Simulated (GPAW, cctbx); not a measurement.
## SrGa2: what bonding does to one electron reflection, worked out

SrGa2, P6/mmm (no. 191), a = 4.3820 Å, b = 4.3820 Å, c = 4.7915 Å, α = 90.00°, β = 90.00°, γ = 120.00°.

```csv
atom,mult.,x,y,z
Sr1,1,0,0,0
Ga1,2,1/3,2/3,1/2
```

The structure was built from the AlB2 structure type, with a starting volume within about 10 % of a database entry's, and then relaxed; it need not be the stable form.

A DFT run (GPAW, PBE, 450 eV, 6×6×5 k-points (along the axes of the calculation cell), Fermi–Dirac width 0.1 eV) gives the static X-ray structure factor of 001 as 22.951 e for the conventional cell; superposed free atoms give 22.748 e. **Problem.** Find the Fourier component V of the crystal potential and the two-beam extinction distance at 120 kV in both cases.

**1. Geometry**

The cell volume is Ω = 79.68 Å³ and d(001) = 4.7915 Å, so g = 1/d = 0.2087 Å⁻¹.

**2. The nuclei**

Electrons feel nuclei as well as electrons, so the nuclear charges are summed with the same phases.

Phase sums Σ exp(2πi h·x), turned so that the total is real and positive: Sr -1.000, Ga +2.000. Then F_Z = 38 × (-1.000) + 31 × (+2.000) = 24.00 e. The electron term has the same sign for this reflection.

**3. Mott–Bethe**

Poisson's equation, term by term, gives V = (e/4πε₀)(F_Z − F)/(πΩg²), with e/4πε₀ = 14.3996 V Å.

The prefactor is 14.3996 × 4.7915²/(π × 79.68) = 1.32070 V per electron. Free atoms: (24.00 − 22.748) × 1.32070 = 1.654 V. Crystal: (24.00 − 22.951) × 1.32070 = 1.385 V. F changes by +0.89 % and V by -16.2 %: the same 0.20 e is measured against F_Z − F = 1.3 e in place of F = 22.7 e.

**4. Extinction distance**

In the two-beam case ξ = 1/(λU) with U = 2γm₀eV/h², that is ξ = 150.41 V Å²/(γλV).

At 120 kV, λ = 0.03349 Å and γ = 1.2348. Free atoms: ξ = 2199 Å. Crystal: ξ = 2625 Å. The thickness fringes go as sin²(πt/ξ), so the two patterns slip by a quarter of a period when t|1/ξ₁ − 1/ξ₀| = 1/4, at t ≈ 339 nm. Thermal motion, absorption and many-beam coupling, left out here, change a real pattern.

**5. Answer**

V(001) is 1.39 V against 1.65 V, and ξ is 2625 against 2199 Å. Limits: static atoms, two beams.

Wall times of the underlying runs (SrGa2), all on 1 thread of Intel Xeon at 2.80GHz (Skylake/Cascade Lake), shared host:

| program | run | level | atoms | k-mesh | cutoff | wall time |
| --- | --- | --- | --- | --- | --- | --- |
| GPAW | relaxation | PBE | 3 | 5×5×4 | 570 eV | 61 s |
| GPAW | SCF and density | PBE | 3 | 6×6×5 | 450 eV | 18 s |
| cctbx | structure factors | – | – | – | – | 0.41 s |

Each time is that of one step. Some steps read the files of earlier runs, which need not all be listed here.

[Outputs are excerpts: Python notices, other lines and further rows are left out; steps that failed or that the build refused (PBEsol, TPSS) are not shown.]

[Logs are printed without paths, hosts, clocks, repeated set-up lines and the standing remarks that a program may print on its own settings, such as how far it seeks lower states.]
